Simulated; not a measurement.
# Quasiparticle gap of GeSe (puckered), part 2 of 3

Aim: the quasiparticle gap of GeSe (puckered), starting from PBE.

PBE, then G0W0 on it, plane waves, PAW. Known limits of the many-body steps: finite bands, screening cutoff and k mesh; no spin-orbit coupling in G0W0.

So far. Step 2 (Relaxing the structure): The program's warnings for this run: band table not solved further; dispersion switch in reach; relaxed geometry near dispersion switch.

### Step 3. The PBE band structure

Levels along a band path and on the mesh show where this functional puts the band edges.

This step: DFT, PBE, plane waves, PAW.

The cell differs from the one that the last finished run ended in (c 43.600 → 39.400 Å).

input.yaml

```yaml
crystal:
  lattice:
    - [4.3328930814, 0.0, 0.0]
    - [0.0, 3.9207818414, 0.0]
    - [0.0, 0.0, 39.4]
  atoms:
    - { symbol: Ge, position: [0.0985380178, 0.25, 0.3971905829] }
    - { symbol: Ge, position: [0.6020249308, 0.75, 0.463200595] }
    - { symbol: Se, position: [0.501841554, 0.75, 0.3989013717] }
    - { symbol: Se, position: [1.0033332058, 0.25, 0.4606778579] }
    - { symbol: Ge, position: [0.9014619822, 0.75, 0.6028094171] }
    - { symbol: Ge, position: [0.3979750692, 0.25, 0.536799405] }
    - { symbol: Se, position: [0.498158446, 0.25, 0.6010986283] }
    - { symbol: Se, position: [-0.0033332058, 0.75, 0.5393221421] }
  periodic: [true, true, false]
kpoints:
  mp_grid: { grid: [4, 6, 1] }
  band_path:
    path: [[0, 0, 0], [0.5, 0, 0], [0.5, 0.5, 0], [0, 0.5, 0], [0, 0, 0]]
    npoints: 10
hamiltonian:
  xc: pbe
scf:
  occupations: { method: fermi_dirac, width: 0.02 }
  n_extra_bands: 6
output:
  eigenvalues: true
  forces: true
  stress: true
  write_density: true
  write_potential: true
  elf: true
  volumetric_format: npy
```

Started as:

```sh
$ dft run input.yaml --threads 3 --pin off --max-ram 92160MiB --backend cuda --events-out ev --progress --plain --runs-dir out --devices 1 --max-vram 13GiB
```

Numbers of over 12 decimals in the logs are rounded to 6 here.

Log:

```text
[...]
GPUs: using 1 of 1 available (devices: 1).
[...]
GPU FFT provider: cuFFT
GPU libraries: cuBLAS 13.8.2, cuFFT 12.4.0, cuSOLVER 12.3.4
Crystal: 8 atoms, lattice volume = 669.340 Å³
Basis set: ecut = 420 eV, 13097 PW (Γ), exchange–correlation on 60×54×540 points (8 copies of the dense FFT grid, shifted against one another)
Bands: 66, of which v1, the nominal top of the filled ones, is band 60 counted from 1 (59 counted from 0)
Symmetry: 4 space group operations
[...]
k-points: 12 of 24
[...]
GPU buffer pool allocated for 218700 grid points (all kernels)
[...]
SCF iter   1: F=—  HF=-39057.965851 eV  |F-HF|=—  |Δ(HF+E_count)|=         —  Δρ=1.06e-3  dr2=2.87e-2  ethr=1.77e-3  ⟨swp⟩=9.2  Hψ=3499  notcnv=0
[...]
SCF iter   8: F=-39057.954568 eV  HF=-39057.954568 eV  |F-HF|=2.12e-8  |Δ(HF+E_count)|=   1.18e-7  Δρ=1.55e-6  dr2=2.30e-8  ethr=8.33e-11  ⟨swp⟩=21.8  Hψ=7980  notcnv=0
SCF 1 converged in 8 iterations: F = -39057.954568 eV  dr2 = 2.30e-8
[...]
NSCF: frozen V_eff on 41 k-points
SCF converged after 8 iterations
Free energy (F): -39057.954568 eV
[...]
Internal energy: -39057.954568 eV  (E = F + TS)
E sigma→0 (E₀):  -39057.954568 eV
Fermi energy:    -4.191528 eV
[...]
--- Forces (eV/Å), atoms counted from 1 ---
  atom   1  Ge    -0.01416456    -0.00000000    -0.03583156
  atom   2  Ge    -0.01273132    -0.00000000    -0.05068256
  atom   3  Se     0.02087693     0.00000000    -0.03301613
  atom   4  Se     0.01925673     0.00000000    -0.01984910
  atom   5  Ge     0.01416456     0.00000000     0.03583156
  atom   6  Ge     0.01273132     0.00000000     0.05068256
  atom   7  Se    -0.02087693    -0.00000000     0.03301613
  atom   8  Se    -0.01925673    -0.00000000     0.01984910
  max |Σ_I F_I| component: 1.04e-17 eV/Å
--- 2D stress c σ (N/m, compression-positive) ---
        0.708526      -0.000000       0.000000
       -0.000000       1.020781       0.000000
        0.000000       0.000000       0.000000
  P = ½ c Tr σ = 0.8647 N/m
--- Band table (eV; the first three rows and the last of 12) ---
  k-point 0: bands = [... 56 lower, -6.3590, -6.1981, -5.2650, -4.9464, -3.4371, -2.1010, -1.9303 (-1.9303°), -1.8554 (-1.8554°), ... 2 higher]
  k-point 1: bands = [... 56 lower, -6.1104, -5.8653, -5.2507, -5.1224, -3.3062, -2.2103, -1.8523, -1.7669, ... 2 higher]
  k-point 2: bands = [... 56 lower, -5.8829, -5.7612, -5.3709, -5.2654, -3.4407, -3.1977, -2.8060, -2.5913, ... 2 higher]
  k-point 11: bands = [... 56 lower, -6.4312, -6.4312, -6.1654, -6.1654, -1.6164, -1.6164, -1.4821, -1.4821, ... 2 higher]
  ° read free of the cell's end (the report's vacuum.weakly_bound_levels)
```

Elapsed: 14 s, on 1 × NVIDIA H100 80GB HBM3 (shared by 6 runs) with 3 threads of AMD EPYC 7R13 (Zen 3), shared host; peak memory 1.3 GiB; 17 s of CPU time.

In the SCF lines HF is the Harris–Foulkes energy and dr2 the Hartree energy of the density residual, in eV; the loop may stop once dr2 is under the threshold and the program's other checks hold. Hψ counts applications of the Hamiltonian.

Numbers from this step:

| Quantity | Value |
| --- | --- |
| filled bands | 60 |
| gap | 1.026 eV |
| valence top at | k = (0.400, 0.000, 0.000) |
| conduction bottom at | k = (0.400, 0.000, 0.000) |
| least direct gap | 1.026 eV |
| cell height | 39.40 Å |
| thickness between outer atoms | 8.101 Å |
| ionisation potential (top face) | 4.548 eV |
| electron affinity (top face) | 3.523 eV |

Over mesh and path the gap is 1.026 eV, direct, at k = (0.400, 0.000, 0.000). On the 4×6×1 mesh alone the same run gives 1.488 eV, so that mesh misses an edge of PBE: 1.488 − 1.026 = +0.462 eV.

Electronic bands along the path, in eV, zero at the top of the highest nominally filled band:

| point | band 57 | band 58 | band 59 | band 60 | band 61 | band 62 | band 63 | band 64 |
| --- | --- | --- | --- | --- | --- | --- | --- | --- |
| Γ | -1.81 | -1.65 | -0.72 | -0.40 | 1.11 | 2.45 | 2.62 | 2.69 |
| halfway | -1.30 | -1.07 | -0.73 | -0.53 | 1.31 | 1.84 | 2.06 | 2.58 |
| X | -0.71 | -0.65 | -0.46 | -0.38 | 1.28 | 1.52 | 1.70 | 1.80 |
| halfway | -1.81 | -1.45 | -1.36 | -1.06 | 2.16 | 2.52 | 3.27 | 3.32 |
| S | -1.88 | -1.88 | -1.62 | -1.62 | 2.93 | 2.93 | 3.07 | 3.07 |
| halfway | -1.85 | -1.85 | -1.35 | -1.35 | 2.17 | 2.17 | 2.99 | 2.99 |
| Y | -1.27 | -1.27 | -1.03 | -1.03 | 1.30 | 1.30 | 1.45 | 1.45 |
| halfway | -1.42 | -1.10 | -0.75 | -0.74 | 1.38 | 1.64 | 2.05 | 2.52 |
| Γ | -1.81 | -1.65 | -0.72 | -0.40 | 1.11 | 2.45 | 2.62 | 2.69 |

ELF in the ca plane at fractional y = 0.250, with atoms of Ge and Se within 0.2 Å of it. It is the smooth field of the valence electrons, not physical close to the nuclei.

Ten even steps from '0' (0.00) to '9' (0.85), each cell a mean:
```
00000000000000013799764446885479830000000001
00000000000000001357876434688888610000000124
00000000000000000012332111467775200222111367
00000000000000000000000000134431004776533688
00000000000000000000000000001100038765445886
00000000000000000000011100000000057620146884
00000000000000000001233211012221046510035898
00000000000000000134443322357775125521234689
00000000000000001477521234689999512443322357
00000000000000014797500036897799821123221012
00000000000000015898620246983269830011110000
```
Columns run along c (16.0 Å, from fractional 0.20 to 0.60 of the cell), rows up along a (4.3 Å). Atoms in or near the plane, at fractional coordinates: Ge at (0.40, 0.10), Se at (0.46, 0.00), Ge at (0.54, 0.40).

Valence density in the ca plane at fractional y = 0.250, with atoms of Ge and Se within 0.2 Å of it. It is the smooth field of the valence electrons, not physical close to the nuclei.

Values in e/Å³, 6 rows by 16 columns, each cell a mean:
```
 0  0  0  0  0  0  0  0  1  0  7  1  0  0  0  0
 0  0  0  0  0  0  0  0  0  0  0  0  0  0  0  0
 0  0  0  0  0  0  0  0  0  0  0  0  0  2  0  4
 0  0  0  0  0  0  0  0  0  0  0  0  0 19  2  2
 0  0  0  0  0  0  0  1  4  0  1  0  0  2  0  0
 0  0  0  0  0  0  0  5 14  1 15  2  0  0  0  0
```
Columns run along c (16.0 Å, from fractional 0.20 to 0.60 of the cell), rows up along a (4.3 Å). Atoms in or near the plane, at fractional coordinates: Ge at (0.40, 0.10), Se at (0.46, 0.00), Ge at (0.54, 0.40).

### Step 4. G0W0 on the 6×6×1 mesh

G0W0 replaces the xc potential by a self-energy built once from the orbitals of the start. Levels are corrected in the window of bands that the input names, at points of the mesh.

This step: G0W0 on PBE, plane waves, PAW.

input.yaml, the sections that differ from step 3:

```yaml
kpoints:
  mp_grid: { grid: [6, 6, 1] }
scf:
  occupations: { method: fixed }
  convergence: { dr2_threshold: 1.0e-10 }
gw:
  n_empty_bands: 1297
  ecut_chi: 90.0
  qp_bands: [v2, c2]
  qp_kpoints: band_edges
  screening: { model: contour_deformation }
# crystal, hamiltonian: as in step 3
# output: removed
```

Log:

```text
GPUs: using 1 of 1 available (devices: 1).
[...]
GPU FFT provider: cuFFT
GPU libraries: cuBLAS 13.8.2, cuFFT 12.4.0, cuSOLVER 12.3.4
Crystal: 8 atoms, lattice volume = 669.340 Å³
Basis set: ecut = 420 eV, 13097 PW (Γ)
Bands: 72, of which v1, the nominal top of the filled ones, is band 60 counted from 1 (59 counted from 0)
Symmetry: 4 space group operations
[...]
k-points: 16 of 36
[...]
GPU buffer pool allocated for 218700 grid points (all kernels)
[...]
SCF iter   1: F=—  HF=-39057.941513 eV  |F-HF|=—  |Δ(HF+E_count)|=         —  Δρ=1.07e-3  dr2=2.73e-2  ethr=1.77e-3  ⟨swp⟩=6.4  Hψ=3884  notcnv=0  defer=159
[...]
SCF iter  11: F=-39057.931436 eV  HF=-39057.931436 eV  |F-HF|=2.18e-11  |Δ(HF+E_count)|=  2.84e-10  Δρ=3.44e-8  dr2=6.51e-12  ethr=1.00e-12  ⟨swp⟩=3.0  Hψ=2948  notcnv=0
SCF 1 converged in 11 iterations: F = -39057.931436 eV  dr2 = 6.51e-12
[...]
the band table was solved once the SCF had ended and its energy, with any forces and stress, was formed, with the checks that follow a solve (5447 applications of the Hamiltonian). They found nothing against the state; the energy, forces and stress were not computed again (output.eigenvalues in the input reference)
[...]
G₀W₀ screening: q 1/16
[... further progress lines ...]
SCF converged after 11 iterations
Free energy (F): -39057.931436 eV
[...]
Internal energy: -39057.931436 eV  (E = F + TS)
E sigma→0 (E₀):  -39057.931436 eV
Fermi energy:    -4.664339 eV
[...]
--- Band table (eV; the first three rows and the last of 16) ---
  k-point 0: bands = [... 56 lower, -6.3578, -6.1970, -5.2637, -4.9450, -3.4384, -2.1014, -1.9312 (-1.9312°), -1.8559 (-1.8559°), ... 8 higher]
  k-point 1: bands = [... 56 lower, -6.1100, -5.8650, -5.2493, -5.1215, -3.3074, -2.2115, -1.8540, -1.7676, ... 8 higher]
  k-point 2: bands = [... 56 lower, -5.8830, -5.7610, -5.3701, -5.2665, -3.4418, -3.1990, -2.8069, -2.5933, ... 8 higher]
  k-point 15: bands = [... 56 lower, -6.4311, -6.4311, -6.1647, -6.1647, -1.6172, -1.6172, -1.4826, -1.4826, ... 8 higher]
  ° read free of the cell's end (the report's vacuum.weakly_bound_levels)
--- G₀W₀: contour deformation, 7 samples at zero and on the imaginary axis and 1 off it, 36 q-points, 1297 empty bands' worth ---
  eigenvalues of the whole cell's RPA ε∞ on this k-mesh (on a slab, of 1 + 4πα/V) = 1.2514, 5.2302, 5.3307; static W/v taken at q = 0 is 0.370433
  bands read: the sum over 1357 bands ends inside a degenerate multiplet in 4 slots, whose members it reads at an even weight; the widest, k=3: bands 1357 to 1358 (counted from 1) at 1/2 each
  gw.qp_kpoints: band_edges: 12 of 16 stored k-points solved, in 1 pass; an edge of the gap read off the rows below is read off those points alone
    valence top: of the k-points left out ik 10 came nearest to being solved in a further pass, in band 60 (counted from 1, as in the quasiparticle table): it holds the edge there only if its correction is more favourable than any solved in that band by at least 0.866 eV; those differ by 0.137 eV
    conduction bottom: of the k-points left out ik 10 came nearest to being solved in a further pass, in band 61 (counted from 1, as in the quasiparticle table): it holds the edge there only if its correction is more favourable than any solved in that band by at least 0.639 eV; those differ by 0.111 eV
    ik  band        ε_KS         Σx   Σc(E_QP)       V_xc       Z   E_QP_lin       E_QP  E_QP is
     0    59     -5.2637   -16.4709     1.4207   -14.5798  0.7228    -5.7408    -5.7340  root
     0    60     -4.9450   -16.8631     1.3426   -15.0600  0.7264    -5.4114    -5.4054  root
     0    61     -3.4384    -7.5209    -3.2467   -10.8933  0.7490    -3.3123    -3.3127  root
     0    62     -2.1014    -6.9994    -3.5737   -10.7442  0.7428    -1.9290    -1.9304  root
     1    59     -5.2493   -16.6483     1.4131   -14.7673  0.7225    -5.7238    -5.7172  root
     1    60     -5.1215   -16.6109     1.3438   -14.7945  0.7254    -5.6007    -5.5942  root
     1    61     -3.3074    -7.4762    -3.3311   -10.9546  0.7484    -3.1595    -3.1601  root
     1    62     -2.2115    -8.4743    -3.6630   -12.3581  0.7358    -1.9894    -1.9906  root
     2    59     -5.3701   -16.0325     1.2195   -14.3410  0.7221    -5.8489    -5.8421  root
     2    60     -5.2665   -15.8784     0.9711   -14.4638  0.7305    -5.7152    -5.7100  root
     2    61     -3.4418    -8.4262    -3.3295   -11.9295  0.7501    -3.2673    -3.2680  root
     2    62     -3.1990    -8.6039    -3.4027   -12.2168  0.7466    -2.9877    -2.9888  root
     3    59     -5.5760   -15.0950     0.9985   -13.6210  0.7219    -6.0587    -6.0515  root
     3    60     -5.5760   -15.0950     0.9985   -13.6210  0.7219    -6.0587    -6.0515  root
     3    61     -3.2521    -9.1640    -3.2709   -12.6192  0.7475    -3.0669    -3.0677  root
     3    62     -3.2521    -9.1640    -3.2709   -12.6192  0.7475    -3.0669    -3.0677  root
     4    59     -5.4785   -16.3008     1.4489   -14.3708  0.7211    -5.9672    -5.9595  root
     4    60     -5.1021   -16.7224     1.3488   -14.9134  0.7243    -5.5685    -5.5623  root
     4    61     -3.3947    -7.4408    -3.3007   -10.8854  0.7499    -3.2503    -3.2508  root
     4    62     -2.1424    -8.8873    -3.7819   -12.8937  0.7340    -1.9164    -1.9179  root
     5    59     -5.3076   -16.2493     1.1815   -14.6186  0.7268    -5.7625    -5.7568  root
     5    60     -5.1481   -16.4045     1.2625   -14.6775  0.7241    -5.6188    -5.6125  root
     5    61     -3.2590    -7.7194    -3.3711   -11.2639  0.7484    -3.0849    -3.0857  root
     5    62     -2.7573    -8.4792    -3.5709   -12.2677  0.7428    -2.5384    -2.5396  root
     6    59     -5.3902   -15.8763     1.2112   -14.1823  0.7238    -5.8799    -5.8729  root
     6    60     -5.3206   -15.9876     1.2094   -14.3027  0.7238    -5.8027    -5.7961  root
     6    61     -3.2559    -8.5616    -3.4000   -12.1779  0.7492    -3.0385    -3.0396  root
     6    62     -2.9649    -8.3280    -3.4908   -12.0183  0.7444    -2.7644    -2.7654  root
     7    59     -5.6961   -15.7753     1.3259   -13.9655  0.7194    -6.1877    -6.1799  root
     7    60     -5.6961   -15.7753     1.3259   -13.9655  0.7194    -6.1877    -6.1799  root
     7    61     -3.0099    -8.6945    -3.4242   -12.3206  0.7462    -2.8070    -2.8080  root
     7    62     -3.0099    -8.6945    -3.4242   -12.3206  0.7462    -2.8070    -2.8080  root
     8    59     -4.8954   -16.1462     0.7228   -15.0657  0.7319    -5.2562    -5.2531  root
     8    60     -4.6643   -16.2409     0.6971   -15.1872  0.7343    -5.0238    -5.0209  root
     8    61     -3.3267    -9.1991    -3.2067   -12.5816  0.7486    -3.1503    -3.1509  root
     8    62     -3.0560    -9.0825    -3.2742   -12.5385  0.7456    -2.8735    -2.8742  root
     9    59     -5.1829   -16.0830     1.0572   -14.5774  0.7281    -5.6369    -5.6313  root
     9    60     -5.0947   -15.9203     0.9966   -14.4850  0.7270    -5.5386    -5.5333  root
     9    61     -3.0794    -8.7617    -3.3578   -12.3331  0.7469    -2.8646    -2.8657  root
     9    62     -2.8251    -8.3642    -3.5376   -12.1185  0.7430    -2.6072    -2.6085  root
    12    59     -5.0115   -15.0091     0.4215   -14.2348  0.7374    -5.3673    -5.3644  root
    12    60     -4.9272   -15.1543     0.4172   -14.3905  0.7336    -5.2766    -5.2737  root
    12    61     -3.2729   -10.2326    -2.8419   -13.2131  0.7454    -3.1339    -3.1343  root
    12    62     -3.0295    -9.8179    -3.0749   -13.0808  0.7424    -2.8406    -2.8414  root
    13    59     -5.3291   -15.7974     1.0935   -14.2601  0.7235    -5.7788    -5.7729  root
    13    60     -5.1529   -15.7116     1.0131   -14.2566  0.7278    -5.6001    -5.5947  root
    13    61     -2.7129    -9.1330    -3.4565   -12.8266  0.7431    -2.4744    -2.4759  root
    13    62     -2.5925    -8.8594    -3.5210   -12.6165  0.7428    -2.3549    -2.3564  root
```

It took 6.8 min on 1 × NVIDIA H100 80GB HBM3 (shared by 6 runs) with 3 threads; peak memory 10 GiB; 12 min of CPU time.

This step gave:

```
bands summed                                    : 1357
plane waves in the screening matrix             : 1309
q-points in the mesh                            : 36
G0W0 gap over the corrected points              : 1.708 eV
k of the valence top                            : 0.3333, 0, 0
k of the conduction bottom                      : 0, 0, 0
starting gap on the mesh                        : 1.223 eV
Z at the valence top                            : 0.7343
Z at the conduction bottom                      : 0.7490
least direct G0W0 gap over the corrected points : 1.870 eV
```

Over 12 of 16 irreducible mesh points the G0W0 gap is 1.708 eV, from k = (0.333, 0.000, 0.000) to k = Γ. The PBE gap of this run on the mesh is 1.223 eV. Other states bound it: the two that bound the G0W0 gap lie 1.226 eV apart in PBE, so state for state the correction is 1.708 − 1.226 = +0.482 eV, while gap against gap it is 1.708 − 1.223 = +0.485 eV. The start of this run differs from the step before in mesh (4×6×1 and 6×6×1).

Labels follow the order of the start: v1 is the top filled band, c1 the lowest empty one; levels that stay degenerate share a row, the window can cut a multiplet, doubted levels are not marked in this list, bands outside the window were not corrected, and the list may be a part of the corrected levels. Levels before and after the correction, in eV, zero at the valence-band top of each column:

|  | conduction bottom | valence top |
| --- | --- | --- |
| Kohn-Sham | 1.22 | 0.00 |
| G0W0 | 1.71 | 0.00 |

|  | level | occupation | energy (eV) |
| --- | --- | --- | --- |
| Kohn-Sham | Γ v2 | 2 | -0.599 |
| Kohn-Sham | Γ v1 | 2 | -0.281 |
| Kohn-Sham | Γ c1 | 0 | 1.226 |
| Kohn-Sham | Γ c2 | 0 | 2.563 |
| Kohn-Sham | (0.333 0 0) v2 | 2 | -0.231 |
| Kohn-Sham | (0.333 0 0) v1 | 2 | 0.000 |
| Kohn-Sham | (0.333 0 0) c1 | 0 | 1.338 |
| Kohn-Sham | (0.333 0 0) c2 | 0 | 1.608 |
| G0W0 | Γ v2 | 2 | -0.713 |
| G0W0 | Γ v1 | 2 | -0.385 |
| G0W0 | Γ c1 | 0 | 1.708 |
| G0W0 | Γ c2 | 0 | 3.091 |
| G0W0 | (0.333 0 0) v2 | 2 | -0.232 |
| G0W0 | (0.333 0 0) v1 | 2 | 0.000 |
| G0W0 | (0.333 0 0) c1 | 0 | 1.870 |
| G0W0 | (0.333 0 0) c2 | 0 | 2.147 |

The parts of the quasiparticle energy for the two states that bound the G0W0 gap, in eV on the run's own scale (QP = start + Σx + Σc − Vxc, with Σc at the quasiparticle energy):

| edge | k | band | start | Σx | Σc | Vxc | Z | QP |
| --- | --- | --- | --- | --- | --- | --- | --- | --- |
| valence top | (0.333, 0.000, 0.000) | 60 | −4.664 | −16.241 | 0.697 | −15.187 | 0.734 | −5.021 |
| conduction bottom | Γ | 61 | −3.438 | −7.521 | −3.247 | −10.893 | 0.749 | −3.313 |

(Continued in part 3 of 3.)

[Paths, hosts, dates, memory and timing lines, banners, echoed tables and standing remarks are left out of the program output.]

[Logs are printed without paths, hosts, clocks, repeated set-up lines and the standing remarks that a program may print on its own settings, such as how far it seeks lower states.]

[Runs of the session that timed out or met a known fault of the program may be left out.]

[Cells called generated may have been cut or substituted from an entry of the Crystallography Open Database or the Materials Project.]

[Hosts, paths, dates, database ids (printed as entryN), source tags and the programs' standing remarks are cut or masked in the printed files.]
